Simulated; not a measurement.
# K2NaLiSe2: complex band structure

Wanted: the relaxed cell of K2NaLiSe2, its band edges and its decay constants. It is built by putting Na for part of the Li in the KLiSe structure of space group P4/nmm, with the volume rescaled by atomic radii. The parent structure comes from the Materials Project.

Calculated with an electronic-structure code; PBE DFT, plane waves, PAW files, in the first sound run; inputs show where later runs differ.

The structure was built from a prototype and need not be the compound's stable phase.

### 1. Set-up

The structure is tetragonal, space group P-4m2 (No. 115). Conventional cell: a = 4.609 Å, b = 4.609 Å, c = 7.380 Å, α = 90.00°, β = 90.00°, γ = 90.00°. K has 2 Li at 3.39 Å and 2 Na at 3.39 Å and 6 Se at 3.43 to 3.91 Å nearest. Nearest to Li lie 4 Se at 2.71 Å. Na has 4 Se at 2.71 Å nearest. Nearest to Se lie 2 Li at 2.71 Å and 2 Na at 2.71 Å and 6 K at 3.43 to 3.91 Å. It derives from KLiSe. Na for part of the Li in the KLiSe structure of space group P4/nmm. Farther neighbours and most contacts between anions are not listed.

### 2. Relaxing the new crystal

The substituted atoms don't fit the parent's cell, so cell and atoms relax together. A small smearing keeps the run stable in case the gap closes on the way.

Contents of input.yaml:

```yaml
crystal:
  lattice:
    - [4.6094699673, 0.0, 0.0]
    - [0.0, 4.6094699673, 0.0]
    - [0.0, 0.0, 7.3800531915]
  atoms:
    - { symbol: K, position: [0.5, 0.0, 0.66235907] }
    - { symbol: K, position: [0.0, 0.5, 0.33764093] }
    - { symbol: Li, position: [0.5, 0.5, 0.0] }
    - { symbol: Na, position: [0.0, 0.0, 0.0] }
    - { symbol: Se, position: [0.5, 0.0, 0.19201154] }
    - { symbol: Se, position: [0.0, 0.5, 0.80798846] }
kpoints:
  mp_grid: { grid: [6, 6, 4] }
scf:
  occupations: { method: gaussian, width: 0.03 }
hamiltonian:
  xc: pbe
output:
  forces: true
  stress: true
relax:
  f_tol: 0.02
  max_steps: 60
  cell: {}
```

Command:

```console
dft run input.yaml --threads 2 --pin off --max-ram 4096MiB --backend cpu --events-out ev --progress --plain --runs-dir out
```

Numbers of over 12 decimals in the logs are rounded to 6 here.

Output:

```text
Engine: dft, aarch64-unknown-linux-gnu
Pseudopotentials: kind: paw
Pseudopotential: K, paw, valence charge 9, recommended cutoff 420 eV (normal), K.paw
Pseudopotential: Li, paw, valence charge 3, recommended cutoff 420 eV (normal), Li.paw
Pseudopotential: Na, paw, valence charge 9, recommended cutoff 420 eV (normal), Na.paw
Pseudopotential: Se, paw, valence charge 16, recommended cutoff 420 eV (normal), Se.paw
Functional definition: PBE
  parameter kappa = 0.804
  parameter beta = 0.066725
  exchange = pbe_x(kappa = kappa, mu = beta*pi^2/3)
  correlation = pbe_c(beta = beta)
Crystal: 6 atoms, lattice volume = 156.806 Å³
Basis set: ecut = 420 eV, 3089 PW (Γ), exchange–correlation on 64×64×100 points (8 copies of the dense FFT grid, shifted against one another)
Bands: 38, of which v1, the nominal top of the filled ones, is band 31 counted from 1 (30 counted from 0)
Symmetry: 8 space group operations
Space group: P-4m2 (ITA 115), of the structure as read, at distance tolerance 5.4e-5 Å
k-points: 30 of 144 (time reversal used)
Non-local potential: K, projectors of the file, l = 0: 3, l = 1: 2, l = 2: 2
Non-local potential: Li, projectors of the file, l = 0: 3, l = 1: 2, l = 2: 1
Non-local potential: Na, projectors of the file, l = 0: 3, l = 1: 2, l = 2: 1
Non-local potential: Se, projectors of the file, l = 0: 2, l = 1: 2, l = 2: 3, l = 3: 1
PAW form: soft (Blöchl's): semilocal exchange-correlation on the pseudo side does not see the compensation charge
PAW one-centre angular grid: K, 110 points (default); XC on 64 Gauss nodes
PAW one-centre angular grid: Li, 110 points (default); XC on 64 Gauss nodes
PAW one-centre angular grid: Na, 110 points (default); XC on 64 Gauss nodes
PAW one-centre angular grid: Se, 590 points (default); XC on 64 Gauss nodes
Initial density: superposition of atomic densities (neutral atoms: chi_scale 0, normalization atom), corrected by the library's trained network
Initial wavefunctions: pseudopotential atomic-orbital guess
Functional: x = pbe(κ = 0.804, μ = 0.219515), c = pbe(β = 0.066725)
SCF iter   1: F=—  HF=-15711.553237 eV  |F-HF|=—  |Δ(HF+E_count)|=         —  Δρ=4.14e-4  dr2=2.11e-4  ethr=1.77e-3  ⟨swp⟩=7.5  Hψ=4784  notcnv=0
preconditioner: auto → Resta (q_TF=auto, 2.337 Å⁻¹)  ε∞=2.5  [insulator: Δε(μ)=2.372 eV  Ē_g=12.863 eV  σ=0.030 eV  W_gap=1.00  n_scr=36 (ndim 8)  ℏωp=15.7 eV  f_vac=0.093  D(μ)=0.00/eV (n_scr^D=0)  ε∞_Penn≈2.5]
SCF iter   2: F=—  HF=-15711.551497 eV  |F-HF|=—  |Δ(HF+E_count)|=   1.74e-3  Δρ=3.13e-4  dr2=1.98e-4  ethr=3.40e-7  ⟨swp⟩=2.1  Hψ=2319  notcnv=0  defer=11
SCF iter   3: F=—  HF=-15711.551526 eV  |F-HF|=—  |Δ(HF+E_count)|=   2.93e-5  Δρ=1.21e-4  dr2=2.30e-5  ethr=3.20e-7  ⟨swp⟩=2.0  Hψ=1972  notcnv=0  defer=11
SCF iter   4: F=—  HF=-15711.551464 eV  |F-HF|=—  |Δ(HF+E_count)|=   6.21e-5  Δρ=5.68e-5  dr2=4.96e-6  ethr=3.71e-8  ⟨swp⟩=2.0  Hψ=1642  notcnv=0  defer=11
SCF iter   5: F=—  HF=-15711.551468 eV  |F-HF|=—  |Δ(HF+E_count)|=   4.37e-6  Δρ=3.28e-5  dr2=2.02e-6  ethr=8.00e-9  ⟨swp⟩=2.0  Hψ=1353  notcnv=0  defer=11
SCF iter   6: F=-15711.551468 eV  HF=-15711.551468 eV  |F-HF|=4.07e-8  |Δ(HF+E_count)|=   4.35e-7  Δρ=6.78e-6  dr2=8.06e-8  ethr=1.61e-10  ⟨swp⟩=3.0  Hψ=4508  notcnv=0
SCF 1 converged in 6 iterations: F = -15711.551468 eV  dr2 = 8.06e-8
  greatest PAW one-centre occupation: 1.000 electrons in one spin orbital (limit 2), on the Se atom at site 5 (counted from 0), in its partial waves of l = 2
relax step   1: F+E_penalty+E_count = -15711.55146777 eV  Δ(F+E_penalty+E_count) = +0.000e0 eV  max|allowed force component| = 5.959e-1 eV/Å  Δτ_max = 0.0000 Å  P = +1.835 GPa  Ω = 156.806 Å³  (6 SCF iters, dr2 threshold 1.00e-7 eV, accepted)
Crystal: 6 atoms, lattice volume = 163.106 Å³
Basis set: ecut = 420 eV, 3185 PW (Γ), exchange–correlation on 64×64×100 points (8 copies of the dense FFT grid, shifted against one another)
Initial density: handed on by an earlier stage of this run
Initial wavefunctions: those handed on with the density
iter 1 solved again at ethr=2.83e-4 eV; its pass at ethr=3.10e-3 eV (dr2=1.75e-1 eV) is discarded
SCF iter   1: F=—  HF=-15711.706561 eV  |F-HF|=—  |Δ(HF+E_count)|=         —  Δρ=1.22e-2  dr2=1.78e-1  ethr=2.83e-4  ⟨swp⟩=1.1  Hψ=5936  notcnv=0
preconditioner: auto → Resta (q_TF=auto, 2.322 Å⁻¹)  ε∞=2.5  [insulator: Δε(μ)=2.368 eV  Ē_g=12.708 eV  σ=0.030 eV  W_gap=1.00  n_scr=36 (ndim 8)  ℏωp=15.4 eV  f_vac=0.091  D(μ)=0.00/eV (n_scr^D=0)  ε∞_Penn≈2.5]
SCF iter   2: F=—  HF=-15711.656062 eV  |F-HF|=—  |Δ(HF+E_count)|=   5.05e-2  Δρ=5.17e-3  dr2=1.93e-2  ethr=2.83e-4  ⟨swp⟩=3.0  Hψ=1713  notcnv=0
SCF iter   3: F=—  HF=-15711.653283 eV  |F-HF|=—  |Δ(HF+E_count)|=   2.78e-3  Δρ=1.37e-3  dr2=1.35e-3  ethr=3.11e-5  ⟨swp⟩=2.6  Hψ=2278  notcnv=0
SCF iter   4: F=—  HF=-15711.653892 eV  |F-HF|=—  |Δ(HF+E_count)|=   6.08e-4  Δρ=2.65e-4  dr2=7.46e-5  ethr=2.18e-6  ⟨swp⟩=2.0  Hψ=2245  notcnv=0
SCF iter   5: F=—  HF=-15711.653887 eV  |F-HF|=—  |Δ(HF+E_count)|=   4.51e-6  Δρ=5.57e-5  dr2=6.87e-6  ethr=1.20e-7  ⟨swp⟩=2.0  Hψ=2040  notcnv=0
SCF iter   6: F=—  HF=-15711.653888 eV  |F-HF|=—  |Δ(HF+E_count)|=   1.19e-6  Δρ=1.97e-5  dr2=7.83e-7  ethr=1.11e-8  ⟨swp⟩=2.0  Hψ=2040  notcnv=0
SCF iter   7: F=-15711.653890 eV  HF=-15711.653889 eV  |F-HF|=2.86e-7  |Δ(HF+E_count)|=   9.37e-7  Δρ=7.88e-6  dr2=1.48e-7  ethr=9.68e-10  ⟨swp⟩=4.0  Hψ=3995  notcnv=0
SCF 2 converged in 7 iterations: F = -15711.653890 eV  dr2 = 1.48e-7
relax step   2: F+E_penalty+E_count = -15711.65388954 eV  Δ(F+E_penalty+E_count) = -1.024e-1 eV  max|allowed force component| = 1.432e-1 eV/Å  Δτ_max = 0.1528 Å  P = +0.223 GPa  Ω = 163.106 Å³  energy of the carried Pulay correction = -1.546e-4 eV  (7 SCF iters, dr2 threshold 6.00e-7 eV, accepted)
Crystal: 6 atoms, lattice volume = 164.461 Å³
Basis set: ecut = 420 eV, 3217 PW (Γ), exchange–correlation on 64×64×100 points (8 copies of the dense FFT grid, shifted against one another)
iter 1 solved again at ethr=5.43e-5 eV; its pass at ethr=3.10e-3 eV (dr2=3.37e-2 eV) is discarded
SCF iter   1: F=—  HF=-15711.677805 eV  |F-HF|=—  |Δ(HF+E_count)|=         —  Δρ=3.47e-3  dr2=3.33e-2  ethr=5.43e-5  ⟨swp⟩=1.7  Hψ=4914  notcnv=0
preconditioner: auto → Resta (q_TF=auto, 2.319 Å⁻¹)  ε∞=2.5  [insulator: Δε(μ)=2.284 eV  Ē_g=12.696 eV  σ=0.030 eV  W_gap=1.00  n_scr=36 (ndim 8)  ℏωp=15.3 eV  f_vac=0.084  D(μ)=0.00/eV (n_scr^D=0)  ε∞_Penn≈2.5]
SCF iter   2: F=—  HF=-15711.668609 eV  |F-HF|=—  |Δ(HF+E_count)|=   9.20e-3  Δρ=1.20e-3  dr2=1.21e-3  ethr=5.38e-5  ⟨swp⟩=2.8  Hψ=1825  notcnv=0
SCF iter   3: F=—  HF=-15711.668495 eV  |F-HF|=—  |Δ(HF+E_count)|=   1.14e-4  Δρ=4.54e-4  dr2=1.45e-4  ethr=1.95e-6  ⟨swp⟩=2.0  Hψ=1687  notcnv=0
SCF iter   4: F=—  HF=-15711.668438 eV  |F-HF|=—  |Δ(HF+E_count)|=   5.72e-5  Δρ=5.38e-5  dr2=3.72e-6  ethr=2.35e-7  ⟨swp⟩=2.0  Hψ=2040  notcnv=0
SCF iter   5: F=—  HF=-15711.668436 eV  |F-HF|=—  |Δ(HF+E_count)|=   1.92e-6  Δρ=2.01e-5  dr2=7.09e-7  ethr=9.68e-10  ⟨swp⟩=5.0  Hψ=4341  notcnv=0
SCF iter   6: F=-15711.668436 eV  HF=-15711.668436 eV  |F-HF|=1.61e-8  |Δ(HF+E_count)|=   1.17e-7  Δρ=5.53e-6  dr2=4.68e-8  ethr=9.68e-10  ⟨swp⟩=4.0  Hψ=3994  notcnv=0
SCF 3 converged in 6 iterations: F = -15711.668436 eV  dr2 = 4.68e-8
relax step   3: F+E_penalty+E_count = -15711.66843602 eV  Δ(F+E_penalty+E_count) = -1.455e-2 eV  max|allowed force component| = 5.353e-2 eV/Å  Δτ_max = 0.0389 Å  P = +0.096 GPa  Ω = 164.461 Å³  energy of the carried Pulay correction = -1.871e-4 eV  (6 SCF iters, dr2 threshold 6.00e-7 eV, accepted)
[...]
relax step   4: F+E_penalty+E_count = -15711.67107537 eV  Δ(F+E_penalty+E_count) = -2.639e-3 eV  max|allowed force component| = 1.548e-2 eV/Å  Δτ_max = 0.0257 Å  P = -0.003 GPa  Ω = 165.226 Å³  energy of the carried Pulay correction = -2.053e-4 eV  (5 SCF iters, dr2 threshold 1.79e-7 eV, accepted)
[...]
relax step   5: F+E_penalty+E_count = -15711.67191124 eV  Δ(F+E_penalty+E_count) = -8.359e-4 eV  max|allowed force component| = 3.083e-3 eV/Å  Δτ_max = 0.0079 Å  P = +0.010 GPa  Ω = 165.039 Å³  energy of the carried Pulay correction = -2.008e-4 eV  (6 SCF iters, dr2 threshold 3.63e-8 eV, accepted)
Basis set: ecut = 420 eV, 3217 PW (Γ), exchange–correlation on 64×64×108 points (8 copies of the dense FFT grid, shifted against one another)
Initial wavefunctions: pseudopotential atomic-orbital guess (no wavefunctions were taken with the density)
iter 1 solved again at ethr=3.22e-7 eV; its pass at ethr=3.10e-3 eV (dr2=2.00e-4 eV) is discarded
SCF iter   1: F=—  HF=-15711.656809 eV  |F-HF|=—  |Δ(HF+E_count)|=         —  Δρ=5.04e-4  dr2=2.71e-5  ethr=3.22e-7  ⟨swp⟩=2.9  Hψ=7229  notcnv=0
preconditioner: auto → Resta (q_TF=auto, 2.318 Å⁻¹)  ε∞=2.5  [insulator: Δε(μ)=2.257 eV  Ē_g=12.680 eV  σ=0.030 eV  W_gap=1.00  n_scr=36 (ndim 8)  ℏωp=15.3 eV  f_vac=0.082  D(μ)=0.00/eV (n_scr^D=0)  ε∞_Penn≈2.5]
SCF iter   2: F=—  HF=-15711.668092 eV  |F-HF|=—  |Δ(HF+E_count)|=   1.13e-2  Δρ=2.54e-4  dr2=4.73e-6  ethr=4.36e-8  ⟨swp⟩=2.0  Hψ=1662  notcnv=0
SCF iter   3: F=—  HF=-15711.670960 eV  |F-HF|=—  |Δ(HF+E_count)|=   2.87e-3  Δρ=1.35e-4  dr2=2.08e-6  ethr=7.63e-9  ⟨swp⟩=2.0  Hψ=1560  notcnv=0
SCF iter   4: F=—  HF=-15711.672049 eV  |F-HF|=—  |Δ(HF+E_count)|=   1.09e-3  Δρ=1.97e-5  dr2=1.74e-7  ethr=3.35e-9  ⟨swp⟩=2.6  Hψ=1887  notcnv=0
SCF iter   5: F=—  HF=-15711.672071 eV  |F-HF|=—  |Δ(HF+E_count)|=   2.18e-5  Δρ=3.61e-6  dr2=1.86e-8  ethr=2.81e-10  ⟨swp⟩=2.0  Hψ=2040  notcnv=0
SCF iter   6: F=—  HF=-15711.672072 eV  |F-HF|=—  |Δ(HF+E_count)|=   3.99e-7  Δρ=1.12e-6  dr2=5.12e-9  ethr=3.01e-11  ⟨swp⟩=2.0  Hψ=1559  notcnv=0
SCF iter   7: F=—  HF=-15711.672072 eV  |F-HF|=—  |Δ(HF+E_count)|=   8.62e-9  Δρ=4.77e-7  dr2=1.35e-9  ethr=8.26e-12  ⟨swp⟩=2.0  Hψ=1554  notcnv=0
SCF iter   8: F=—  HF=-15711.672072 eV  |F-HF|=—  |Δ(HF+E_count)|=  9.08e-10  Δρ=1.26e-7  dr2=6.96e-11  ethr=2.18e-12  ⟨swp⟩=2.0  Hψ=1555  notcnv=0
SCF iter   9: F=-15711.672072 eV  HF=-15711.672072 eV  |F-HF|=5.46e-12  |Δ(HF+E_count)|=  3.09e-11  Δρ=9.76e-9  dr2=1.91e-13  ethr=1.00e-12  ⟨swp⟩=4.0  Hψ=3294  notcnv=0
SCF 6 converged in 9 iterations: F = -15711.672072 eV  dr2 = 1.91e-13
relax step   6: F+E_penalty+E_count = -15711.67207164 eV  Δ(F+E_penalty+E_count) = -1.604e-4 eV  max|allowed force component| = 3.090e-3 eV/Å  Δτ_max = 0.0000 Å  P = +0.008 GPa  Ω = 165.039 Å³  stress off target by 4.14e-2 GPa  SCF on the basis re-selected at this cell (its energy is not comparable with the rows above)  (9 SCF iters)
basis re-selected at this cell: Δ(F+E_penalty+E_count) = -1.604e-4 eV, ΔP = -0.001 GPa vs the last step (what re-selecting the basis moved, of the pressure what is left beyond the Pulay correction that the steps carried, after the strain that the cell walked since its last selection, with what the two solves' SCF thresholds leave and, on support functions, any second-order correction that the steps lacked; it is no measure of the basis error at this ecutwfc). The dense FFT grid was sized anew with the basis: this SCF ran on 32×32×54 points, the steps before it on 32×32×50, so part of this shift can come from that change (see relax.cell in the input reference). [rest of the remark cut]
SCF converged after 9 iterations
Free energy (F): -15711.672072 eV
Harris-Foulkes:  -15711.672072 eV  (|F-HF|=5.46e-12)
Internal energy: -15711.672072 eV  (E = F + TS)
E sigma→0 (E₀):  -15711.672072 eV
Fermi energy:    4.798443 eV
--- Per-component energies (eV) ---
  E_band       = -1329.839113
  E_kinetic    = 889.861016
  E_local      = -8346.369308  (includes V_loc(G=0)·N_el)
  E_nonlocal   = -1084.752479
  E_hartree    = 3738.040830
  E_xc         = -530.693135
  E_vxc        = -593.028273  (∫ρ·V_xc dr)
  E_paw        = -5670.156990  (= ΣΔE_a)
  E_vpaw       = 328.369393  (= ΣTr[D̂ρ^β])
  E_aug_tail   = -0.001143  (compensation charges beyond the density's cutoff)
  E_ewald      = -4707.600863
  E_smearing   = -0.000000  (= −TS)
  E_closure    = -0.000000  (closes the sum)
  Σ components = -15711.672072   (vs F -15711.672072, Δ=0.00e0)
--- Forces (eV/Å), atoms counted from 1 ---
  atom   1  K      0.00000000    -0.00000000     0.00308962
  atom   2  K      0.00000000     0.00000000    -0.00308962
  atom   3  Li    -0.00000000    -0.00000000     0.00000000
  atom   4  Na     0.00000000     0.00000000    -0.00000000
  atom   5  Se    -0.00000000     0.00000000    -0.00197015
  atom   6  Se    -0.00000000    -0.00000000     0.00197015
  max |Σ_I F_I| component: 1.78e-17 eV/Å
--- Stress (GPa, compression-positive) ---
       -0.008497       0.000000       0.000000
        0.000000      -0.008497       0.000000
        0.000000       0.000000       0.041426
  P = ⅓ Tr σ = 0.0081 GPa (0.081 kbar)
--- Relaxed structure (5 steps of the walk, 5 accepted, 1 SCFs on fresh bases) ---
  F+E_penalty+E_count = -15711.67207164 eV   max|allowed force component| = 3.090e-3 eV/Å   (the final SCF, on the basis selected at the relaxed cell)
  cell:  # Å, volume = 165.0394 Å³
    - [4.675254, 0, 0]
    - [0, 4.675254, 0.0]
    - [0, 0.0, 7.550526]
  atoms:
    - { symbol: K, position: [0.5, 0, 0.654158] }
    - { symbol: K, position: [0, 0.5, 0.345842] }
    - { symbol: Li, position: [0.5, 0.5, 1.5670379160001903e-19] }
    - { symbol: Na, position: [0, 0, 1.5670379160001903e-19] }
    - { symbol: Se, position: [0.5, 0, 0.208814] }
    - { symbol: Se, position: [0, 0.5, 0.791186] }
```

Wall time 35 s (2 threads of Arm Neoverse V2, shared host); peak memory 0.47 GiB.

The steps of the relaxation:

| step | energy less that of the first step (eV) | largest force component (eV/Å) | pressure (GPa) | volume (Å³) |
| --- | --- | --- | --- | --- |
| 1 | 0.0000 | 0.5959 | 1.84 | 156.81 |
| 2 | -0.1024 | 0.1432 | 0.22 | 163.11 |
| 3 | -0.1170 | 0.0535 | 0.10 | 164.46 |
| 4 | -0.1196 | 0.0155 | 0.00 | 165.23 |
| 5 | -0.1204 | 0.0031 | 0.01 | 165.04 |
| 6* | -0.1206 | 0.0031 | 0.01 | 165.04 |

Relaxation steps marked * repeat the geometry before them on a plane-wave basis chosen anew for their cell, so energy and pressure can jump there.

Forces are held to the 8 operations that the run works with; a distortion that breaks them can't arise in this run.

| conventional cell, symmetrised | before | after | change |
| --- | --- | --- | --- |
| a (Å) | 4.609 | 4.675 | +1.4 % |
| b (Å) | 4.609 | 4.675 | +1.4 % |
| c (Å) | 7.380 | 7.551 | +2.3 % |
| volume (Å³/atom) | 26.13 | 27.51 | +5.3 % |

The atoms that moved most (Å, as changes of fractional coordinates times the final cell):

| atom | dx | dy | dz | length |
| --- | --- | --- | --- | --- |
| Se5 | 0.000 | 0.000 | 0.127 | 0.127 |
| Se6 | 0.000 | 0.000 | -0.127 | 0.127 |
| K2 | 0.000 | 0.000 | 0.062 | 0.062 |
| K1 | 0.000 | 0.000 | -0.062 | 0.062 |

Numbers from this step:

* free energy: -15711.6721 eV
* Fermi energy: 4.798 eV
* pressure: 0.008144 GPa

The largest force component on a free atom ends at 0.0031 eV/Å.

[end of part 1 of 4]

[Logs are printed without paths, hosts, clocks, repeated set-up lines and the standing remarks that a program may print on its own settings, such as how far it seeks lower states.]

[Hosts, paths, dates, database ids (printed as entryN), source tags and the programs' standing remarks are cut or masked in the printed files.]
